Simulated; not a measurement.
# Calculated records

### LuAl2B2: relaxing a made-up structure

Symmetry: I4/mmm, No. 139, tetragonal system. The conventional cell has a = 3.684 Å, b = 3.684 Å, c = 9.371 Å, α = 90.00°, β = 90.00°, γ = 90.00°. Nearest to Lu lie 8 B at 2.76 Å and 8 Al at 2.98 Å. Nearest to Al lie 4 B at 2.33 Å and 4 Al at 2.60 Å and 4 Lu at 2.98 Å. Nearest to B lie 1 B at 1.82 Å and 4 Al at 2.33 Å and 4 Lu at 2.76 Å. Farther neighbours are not listed.

```yaml
method: DFT, PBE, plane-wave PAW, files of the set soft_1, scalar-relativistic, no spin, cell and ions relaxed at zero pressure; PAW set soft_1 (and 1 further level or step)
program: unnamed code
settings_of_one_run: cutoff 420 eV, 10×10×10 k-mesh, Fermi-Dirac occupations, smearing width 0.05 eV, PAW set soft 1
cost: 2 runs, 31 s in all on 4 threads of Arm Neoverse V1, shared host (the runs of this entry)
notes: Bands cross the Fermi level, so it is a metal or semimetal at this level. The electron count is odd, which forces that without spin polarisation or a larger cell. Spin-orbit coupling is left out, which can matter for elements this heavy.
space_group_relaxed: I4/mmm
conventional_cell: a = 3.684, b = 3.684, c = 9.371 Å; α = 90.0°, β = 90.0°, γ = 90.0°
volume_per_atom: 12.72 Å³ (guess 13.69)
```

LuAl2B2 relaxes to I4/mmm with a = 3.684, b = 3.684 and c = 9.371 Å. The guessed volume was 8 % too large.

[Logs are printed without paths, hosts, clocks, repeated set-up lines and the standing remarks that a program may print on its own settings, such as how far it seeks lower states.]

[Hosts, paths, dates, database ids (printed as entryN), source tags and the programs' standing remarks are cut or masked in the printed files.]
